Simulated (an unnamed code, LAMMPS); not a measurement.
# Structural relaxation of amorphous ZrO2 at 5.36 g/cm^3 (84 atoms), part 3 of 4

Aim: bring amorphous ZrO2 at 5.36 g/cm^3 (84 atoms) to a nearby minimum of the energy and see what moves.

unnamed code; Kohn-Sham DFT, PBE, PAW (set soft_2), plane waves.

The cell: 28 Zr and 56 O. The quench rate of 50 K/ps is many orders above laboratory rates. The network of bonds at the start is that of the classical potential that made the cell. Only the Γ point is sampled in the main run, in a cell whose shortest periodic width is 10 Å.

So far. Step 4 (Relaxation): The relaxation changed the energy by -28.8 meV/atom, and atoms moved by 0.18 Å r.m.s., 0.55 Å at most.

## 6. Single point at the relaxed geometry

The electronic structure is read at the final geometry, in a run of its own.

input.yaml

```yaml
crystal:
  lattice:
    - [10.2271, 0.0, 0.0]
    - [0.0, 10.2271, 0.0]
    - [0.0, 0.0, 10.2271]
  atoms:
    - { symbol: Zr, position: [0.58535, 0.05492, 0.37264] }
    - { symbol: Zr, position: [0.47632, 0.85675, 0.05133] }
    - { symbol: Zr, position: [0.87381, 0.54765, 0.99921] }
    - { symbol: Zr, position: [0.42883, 0.35565, 0.35429] }
    - { symbol: Zr, position: [0.30544, 0.58459, 0.6427] }
    - { symbol: Zr, position: [0.29369, 0.98083, 0.56053] }
    - { symbol: Zr, position: [0.13554, 0.4885, 0.19725] }
    - { symbol: Zr, position: [0.11252, 0.30917, 0.47214] }
    - { symbol: Zr, position: [0.03349, 0.25364, 0.98555] }
    - { symbol: Zr, position: [0.2852, 0.10158, 0.21341] }
    - { symbol: Zr, position: [0.59935, 0.03013, 0.76775] }
    - { symbol: Zr, position: [0.83367, 0.93777, 0.97205] }
    - { symbol: Zr, position: [0.06303, 0.78081, 0.80431] }
    - { symbol: Zr, position: [0.71993, 0.76279, 0.23247] }
    - { symbol: Zr, position: [0.1119, 0.8123, 0.16072] }
    - { symbol: Zr, position: [0.57193, 0.22005, 0.03672] }
    - { symbol: Zr, position: [0.9888, 0.09646, 0.6733] }
    - { symbol: Zr, position: [0.81062, 0.36449, 0.71411] }
    - { symbol: Zr, position: [0.25167, 0.03924, 0.88472] }
    - { symbol: Zr, position: [0.77718, 0.84647, 0.56358] }
    - { symbol: Zr, position: [0.61532, 0.70152, 0.82944] }
    - { symbol: Zr, position: [0.81285, 0.34402, 0.25578] }
    - { symbol: Zr, position: [0.35093, 0.50672, 0.9334] }
    - { symbol: Zr, position: [0.91469, 0.0361, 0.31263] }
    - { symbol: Zr, position: [0.36829, 0.6956, 0.34727] }
    - { symbol: Zr, position: [0.65451, 0.5511, 0.49367] }
    - { symbol: Zr, position: [0.45922, 0.29081, 0.66114] }
    - { symbol: Zr, position: [0.99201, 0.61441, 0.47698] }
    - { symbol: O, position: [0.00263, 0.45337, 0.35197] }
    - { symbol: O, position: [0.46041, 0.37522, 0.01472] }
    - { symbol: O, position: [0.9242, 0.99021, 0.5153] }
    - { symbol: O, position: [0.3107, 0.76662, 0.52879] }
    - { symbol: O, position: [0.92009, 0.10702, 0.0547] }
    - { symbol: O, position: [0.16905, 0.87732, 0.9747] }
    - { symbol: O, position: [0.73424, 0.87675, 0.77629] }
    - { symbol: O, position: [0.79515, 0.16165, 0.72245] }
    - { symbol: O, position: [0.31117, 0.32025, 0.51331] }
    - { symbol: O, position: [0.96871, 0.21922, 0.3435] }
    - { symbol: O, position: [0.1926, 0.41428, 0.02092] }
    - { symbol: O, position: [0.37712, 0.00571, 0.38173] }
    - { symbol: O, position: [0.12658, 0.68593, 0.32755] }
    - { symbol: O, position: [0.96483, 0.74818, 0.62806] }
    - { symbol: O, position: [0.31764, 0.81393, 0.19101] }
    - { symbol: O, position: [0.13785, 0.50691, 0.55839] }
    - { symbol: O, position: [0.62284, 0.40504, 0.64161] }
    - { symbol: O, position: [0.15203, 0.11192, 0.53257] }
    - { symbol: O, position: [0.97935, 0.28949, 0.61634] }
    - { symbol: O, position: [0.52783, 0.21875, 0.48054] }
    - { symbol: O, position: [0.74115, 0.15303, 0.28708] }
    - { symbol: O, position: [0.61318, 0.98011, 0.56807] }
    - { symbol: O, position: [0.64845, 0.70278, 0.62441] }
    - { symbol: O, position: [0.45138, 0.66522, 0.00674] }
    - { symbol: O, position: [0.33033, 0.52062, 0.25891] }
    - { symbol: O, position: [0.66641, 0.04579, 0.96726] }
    - { symbol: O, position: [0.78949, 0.58015, 0.1721] }
    - { symbol: O, position: [0.12228, 0.17359, 0.81563] }
    - { symbol: O, position: [0.55319, 0.22002, 0.82802] }
    - { symbol: O, position: [0.19655, 0.63834, 0.8031] }
    - { symbol: O, position: [0.90128, 0.86673, 0.16875] }
    - { symbol: O, position: [0.67701, 0.7861, 0.02537] }
    - { symbol: O, position: [0.96032, 0.9663, 0.82381] }
    - { symbol: O, position: [0.72636, 0.32438, 0.08121] }
    - { symbol: O, position: [0.11504, 0.98821, 0.26573] }
    - { symbol: O, position: [0.48229, 0.88399, 0.84708] }
    - { symbol: O, position: [0.33016, 0.40514, 0.7554] }
    - { symbol: O, position: [0.73068, 0.54329, 0.85807] }
    - { symbol: O, position: [0.91298, 0.73524, 0.92261] }
    - { symbol: O, position: [0.23276, 0.28138, 0.28315] }
    - { symbol: O, position: [0.06437, 0.63206, 0.08443] }
    - { symbol: O, position: [0.64189, 0.41422, 0.34424] }
    - { symbol: O, position: [0.57188, 0.92021, 0.21166] }
    - { symbol: O, position: [0.74808, 0.91843, 0.37109] }
    - { symbol: O, position: [0.8106, 0.6921, 0.41714] }
    - { symbol: O, position: [0.18309, 0.92694, 0.71941] }
    - { symbol: O, position: [0.18418, 0.14232, 0.05011] }
    - { symbol: O, position: [0.56411, 0.68996, 0.33837] }
    - { symbol: O, position: [0.38994, 0.08595, 0.70106] }
    - { symbol: O, position: [0.44206, 0.53202, 0.49066] }
    - { symbol: O, position: [0.45538, 0.60918, 0.76785] }
    - { symbol: O, position: [0.93343, 0.39236, 0.86973] }
    - { symbol: O, position: [0.8417, 0.49441, 0.56282] }
    - { symbol: O, position: [0.96609, 0.38953, 0.12148] }
    - { symbol: O, position: [0.47766, 0.19658, 0.22852] }
    - { symbol: O, position: [0.39772, 0.04754, 0.03572] }
kpoints:
  mp_grid: { grid: [1, 1, 1] }
hamiltonian:
  xc: pbe
scf:
  occupations: { method: fermi_dirac, width: 0.025 }
output:
  forces: true
  stress: true
  populations: true
  dos:
    method: { smearing: { sigma: 0.08 } }
    de: 0.05
    projected: { site_lists: { O: [O], Zr: [Zr] } }
  eigenvalues: true
  write_density: true
  write_potential: true
  volumetric_format: npy
```

Started as:

```
dft run input.yaml --threads 4 --pin off --max-ram 8192MiB --backend cpu --events-out ev --progress --plain --runs-dir out
```

Numbers of over 12 decimals in the logs are rounded to 6 here.

Output:

```text
[...]
Crystal: 84 atoms, lattice volume = 1069.689 Å³
Basis set: ecut = 420 eV, 20863 PW (Γ), exchange–correlation on 144×144×144 points (8 copies of the dense FFT grid, shifted against one another)
Bands: 420, of which v1, the nominal top of the filled ones, is band 336 counted from 1 (335 counted from 0)
Symmetry: 1 space group operations
[...]
k-points: 1
[...]
SCF iter   1: F=—  HF=-149059.559844 eV  |F-HF|=—  |Δ(HF+E_count)|=         —  Δρ=4.18e-3  dr2=2.03e-1  ethr=1.77e-3  ⟨swp⟩=5.0  Hψ=1546  notcnv=0  defer=48
[...]
SCF iter   9: F=-149059.541806 eV  HF=-149059.541806 eV  |F-HF|=6.61e-8  |Δ(HF+E_count)|=   1.37e-7  Δρ=2.53e-6  dr2=7.55e-8  ethr=1.49e-11  ⟨swp⟩=16.0  Hψ=3248  notcnv=0
SCF 1 converged in 9 iterations: F = -149059.541806 eV  dr2 = 7.55e-8
[...]
SCF converged after 9 iterations
Free energy (F): -149059.541806 eV
[...]
Internal energy: -149059.541806 eV  (E = F + TS)
E sigma→0 (E₀):  -149059.541806 eV
Fermi energy:    11.047658 eV
[...]
--- Forces (eV/Å), atoms counted from 1 ---
  atom   1  Zr    -0.00053460    -0.00185415    -0.00138324
  atom   2  Zr     0.00427797    -0.01671056    -0.01116055
  atom   3  Zr     0.00827667     0.00472362     0.00549692
  atom   4  Zr    -0.00540089     0.00340539     0.00348012
  atom   5  Zr     0.00620849    -0.01167575     0.01199208
  atom   6  Zr    -0.00173331    -0.01274273     0.01549074
  atom   7  Zr     0.01511733    -0.00873305    -0.01632523
  atom   8  Zr    -0.00522817     0.00461463    -0.01015413
  atom   9  Zr     0.00743732     0.00671419     0.01132943
  atom  10  Zr    -0.01172491    -0.00830871     0.00208204
  atom  11  Zr    -0.01112681    -0.00876292    -0.01268984
  atom  12  Zr    -0.00353454    -0.00367537     0.00357591
  atom  13  Zr     0.00878651    -0.00148574    -0.01511686
  atom  14  Zr     0.00357140    -0.00062611     0.00319760
[...]
atom  83  O     -0.00491451     0.00042995     0.00489982
  atom  84  O     -0.00599892     0.00913874    -0.00485814
  max |Σ_I F_I| component: 9.82e-5 eV/Å
--- Stress (GPa, compression-positive) ---
        0.869541      -0.145839       1.121864
       -0.145839       1.795520       0.504143
        1.121864       0.504143       2.123508
  P = ⅓ Tr σ = 1.5962 GPa (15.962 kbar)
--- Band table (eV) ---
[...]
--- Löwdin populations: 84 sites ---
  site symbol       q [e]
     0     Zr     10.5659
     1     Zr     10.6472
     2     Zr     10.5418
[...]
83      O      6.7005
  spilling = 0.004331 (of n_electrons = 672.000000)
```

It took 12 s on 4 threads of AMD EPYC 9R14 (Zen 4), shared host; peak memory 1.6 GiB; 44 s of CPU time.

Read from the output:

```yaml
free_energy: -149059.5418 eV
free_energy_per_atom: -1774.5184 eV/atom
scf_cycles: 9
pressure: 1.596 GPa
r_m_s_force_component: 0.00698 eV/Å
longest_force: 0.0239 eV/Å
fermi_energy: 11.05 eV
spacing_of_highest_filled_and_lowest_empty_level: 3.427 eV
spilling_of_the_projection: 0.004331
```

Löwdin charges by element and coordination (they lack the spilled electrons, 0.035 e an atom on average):

```
element  coordination  atoms  mean charge (e)  spread   least    most
      O           all     56           -0.668  0.0322  -0.748  -0.593
      O             2      2           -0.597  0.0032  -0.600  -0.593
      O             3     40           -0.666  0.0275  -0.722  -0.596
      O             4     14           -0.686  0.0301  -0.748  -0.631
     Zr           all     28             1.44  0.0317    1.35    1.49
     Zr             5      1             1.48       0    1.48    1.48
     Zr             6     14             1.44  0.0317    1.35    1.49
     Zr             7     13             1.43  0.0305    1.38    1.49
```

Density of states as counts of states in windows of 1 eV (from the Fermi level), total and the larger projections:

```
from (eV)  to (eV)  total   O p  Zr d
      -10       -7    0.0   0.0   0.0
       -7       -6   33.1  22.5   8.8
       -6       -5   71.8  51.2  17.5
       -5       -4   70.7  55.4  11.8
       -4       -3   79.3  68.0   8.2
       -3       -2   70.9  64.9   4.1
       -2       -1   10.3   9.6   0.4
       -1        1    0.0   0.0   0.0
        1        2    9.4   1.1   7.9
        2        3   52.3   5.8  43.6
        3        4   64.7   9.0  50.8
```

Between -26 and -10 eV lie 112 more states.

The stored curve holds about 448 of the 672 electrons; the rest, give or take the few that broadening carries across the Fermi level, lie in deeper levels below its range.

The levels nearest the highest filled one (over half full), pooled over k-points and spins:

| level less the highest filled one (eV) | occupation |
| --- | --- |
| -0.297 | 2 |
| -0.222 | 2 |
| -0.202 | 2 |
| -0.101 | 2 |
| -0.0112 | 2 |
| 0 | 2 |
| 3.43 | 0 |
| 3.53 | 0 |
| 3.61 | 0 |
| 3.65 | 0 |
| 3.72 | 0 |
| 3.80 | 0 |

Electrostatic potential energy in the ab plane at fractional z = 0.354, with atoms of Zr and O within 0.2 Å of it. With pseudopotentials it is smooth inside the atoms' cores, unlike the true potential.

Values in eV, 13 rows by 16 columns, each cell a mean:
```
 10  14  15  15  14   4  -3  11   5  -3   4 -11 -19   3  -8  -3
 13  14  15  14  14  13  13  14  14  13  12  -6 -13  11  12  12
 14  14  14  14   9  -2  -3   8  14  14  11   8   9  13  14  13
 12  -5 -14  10  -4 -43 -45  -8 -11 -21   7   8   5   6  13  12
  8  -4 -10  10   0 -32 -34  -2  -4 -12   9  11  10   9  12   8
  9  11  13  13  11   7   7  11  14  12  11  11  13  14  12   9
-21   8  11  12  13  11   8   8  12  10   2  11  12  12  13  -8
-18   7  10  11  12   0 -29 -30   0  -8 -34  -2   6   5  10  -6
 12   7   7   9  10  -7 -45 -47  -7  10   4   9   1  -2   8  13
 -2   9   9   7  10   8  -5  -5   8  14  15  13   9   8   6 -18
 -2  14  13  13  12  12  12  12  10   7  10   9   9  13   5 -22
  9  14  14  12  10  11  12   9 -16 -37 -17   6   9   3 -16  -9
  4  13  15  14  12  -9 -20   5 -25 -47 -27   7  10 -10 -45 -34
```
Columns run along a (10.2 Å; values clipped at the 3rd and 97th percentile), rows up along b (10.2 Å). Atoms in or near the plane, at fractional coordinates: Zr at (0.59, 0.05), Zr at (0.43, 0.36), Zr at (0.37, 0.70), O at (0.00, 0.45), O at (0.97, 0.22), O at (0.64, 0.41), O at (0.75, 0.92), O at (0.56, 0.69).

Valence density in the ab plane at fractional z = 0.354, with atoms of Zr and O within 0.2 Å of it. It is the smooth field of the valence electrons, not physical close to the nuclei.

Ten even steps from '0' (0.0 e/Å³) to '9' (6.7 e/Å³), each cell a mean:
```
00000000013420001100133101210
00000000000000000000388300000
00000000000000000000255200000
00000000000000000000011000000
00000000000000000000000000000
00000000013310001100000000000
00244100145541146510001110000
00376200145541158620001210000
00132100023320023200000000000
00000000000000000000000000000
00000000000000000000000000000
31000000000000000000000000002
95100000000000000132100000026
84100000000122001387200000015
21000000001455300366200000001
00000000002555300011000000000
00000011001344100000000000000
20000011000010000000000000135
51000000000000000000000000279
20000000000000000000011000145
00000000000000001110111000011
00000000000000024531000001221
00000000012310035551000013542
00000000026731024531000013542
```
Columns run along a (10.2 Å), rows up along b (10.2 Å). Atoms in or near the plane, at fractional coordinates: Zr at (0.59, 0.05), Zr at (0.43, 0.36), Zr at (0.37, 0.70), O at (0.00, 0.45), O at (0.97, 0.22), O at (0.64, 0.41), O at (0.75, 0.92), O at (0.56, 0.69).

Mean Löwdin charges: O -0.67, Zr +1.44 e (they miss 0.43 % of the electrons, so they add up to more than the cell's charge). The largest share in the top eV of filled states is O p (93 % of the projected weight), and in the lowest eV of empty states Zr d (85 % of the projected weight).

The surroundings of Zr2, whose charge lies farthest from its element's mean, nearest first, numbered as they follow in the input and with coordinates relative to it.

```csv
atom,x,y,z,distance (Å),bonds,Löwdin charge (e)
Zr2,0.00,0.00,0.00,0.00,6,1.35
O71,0.98,0.65,1.64,2.02,3,-0.68
O52,-0.26,-1.96,-0.46,2.03,3,-0.67
O64,0.06,0.28,-2.09,2.11,3,-0.69
O84,-0.80,1.95,-0.16,2.12,4,-0.70
O60,2.05,-0.72,-0.27,2.19,4,-0.69
O43,-1.62,-0.44,1.43,2.21,3,-0.68
O54,1.94,1.93,-0.86,2.87,3,-0.67
Zr21,1.42,-1.59,-2.27,3.11,7,1.45
O34,-3.14,0.21,-0.78,3.25,3,-0.68
Zr14,2.49,-0.96,1.85,3.25,7,1.43
```

The column of bonds counts only the pairs O-Zr within 2.82 Å; other neighbours, such as metal atoms beside each other in a compound, aren't counted, and periodic images can show an atom twice.

## 7. K-mesh 2×2×2

Large cells are often run on few k-points; this run checks whether the reference had enough.

Edit input.yaml of step 6 so:

```diff
@@ -8,3 +8,3 @@
 kpoints:
-  mp_grid: { grid: [1, 1, 1] }
+  mp_grid: { grid: [2, 2, 2] }
 hamiltonian:
@@ -22,4 +22 @@
   eigenvalues: true
-  write_density: true
-  write_potential: true
-  volumetric_format: npy
```

Output:

```text
[...]
Crystal: 84 atoms, lattice volume = 1069.689 Å³
Basis set: ecut = 420 eV, 20863 PW (Γ), exchange–correlation on 144×144×144 points (8 copies of the dense FFT grid, shifted against one another)
Bands: 420, of which v1, the nominal top of the filled ones, is band 336 counted from 1 (335 counted from 0)
Symmetry: 1 space group operations
[...]
k-points: 8
[...]
SCF iter   1: F=—  HF=-149059.672355 eV  |F-HF|=—  |Δ(HF+E_count)|=         —  Δρ=4.13e-3  dr2=1.98e-1  ethr=1.77e-3  ⟨swp⟩=4.9  Hψ=12338  notcnv=0  defer=400
[...]
SCF iter   8: F=—  HF=-149059.654370 eV  |F-HF|=—  |Δ(HF+E_count)|=   2.83e-6  Δρ=1.11e-5  dr2=1.24e-6  ethr=3.94e-10  ⟨swp⟩=2.0  Hψ=4535  notcnv=0  defer=614
SCF iter   9: F=-149059.654370 eV  HF=-149059.654370 eV  |F-HF|=6.16e-8  |Δ(HF+E_count)|=   1.27e-7  Δρ=2.45e-6  dr2=7.06e-8  ethr=1.49e-11  ⟨swp⟩=10.5  Hψ=15528  notcnv=0
SCF 1 converged in 9 iterations: F = -149059.654370 eV  dr2 = 7.06e-8
[...]
SCF converged after 9 iterations
Free energy (F): -149059.654370 eV
[...]
Internal energy: -149059.654370 eV  (E = F + TS)
E sigma→0 (E₀):  -149059.654370 eV
Fermi energy:    11.057694 eV
[...]
Σ components = -149059.654370   (vs F -149059.654370, Δ=0.00e0)
--- Forces (eV/Å), atoms counted from 1 ---
  atom   1  Zr    -0.01911231    -0.01183660    -0.01316662
  atom   2  Zr     0.00274401    -0.00883759    -0.02175688
  atom   3  Zr     0.01223650     0.01820926    -0.00409214
  atom   4  Zr     0.01858035    -0.01542380     0.03488653
[...]
atom  84  O      0.01193564     0.02684891     0.00766425
  max |Σ_I F_I| component: 1.18e-4 eV/Å
--- Stress (GPa, compression-positive) ---
        0.829674      -0.159698       1.135287
       -0.159698       1.800862       0.503354
        1.135287       0.503354       2.139147
  P = ⅓ Tr σ = 1.5899 GPa (15.899 kbar)
--- Band table (eV; the first three rows and the last of 8) ---
[...]
--- Löwdin populations: 84 sites ---
  site symbol       q [e]
     0     Zr     10.5631
     1     Zr     10.6449
     2     Zr     10.5428
[...]
83      O      6.7011
  spilling = 0.004329 (of n_electrons = 672.000000)
```

It took 1.7 min on 4 threads; peak memory 5.9 GiB.

The program notes that it cut back its work space to fit the memory limit.

Geometry and reference: those of the single point at the relaxed geometry.

Forces differ from those of the single point at the relaxed geometry by 17 meV/Å r.m.s.; the energy by -1.3 meV/atom and the gap by -0.027 eV. It took 1.7 min and 9 cycles; the reference's time can't be set against it, since the two runs asked for unlike analyses.

(Continued in part 4 of 4.)

[Logs are printed without paths, hosts, clocks, repeated set-up lines and the standing remarks that a program may print on its own settings, such as how far it seeks lower states.]

[Hosts, paths, dates, database ids (printed as entryN), source tags and the programs' standing remarks are cut or masked in the printed files.]
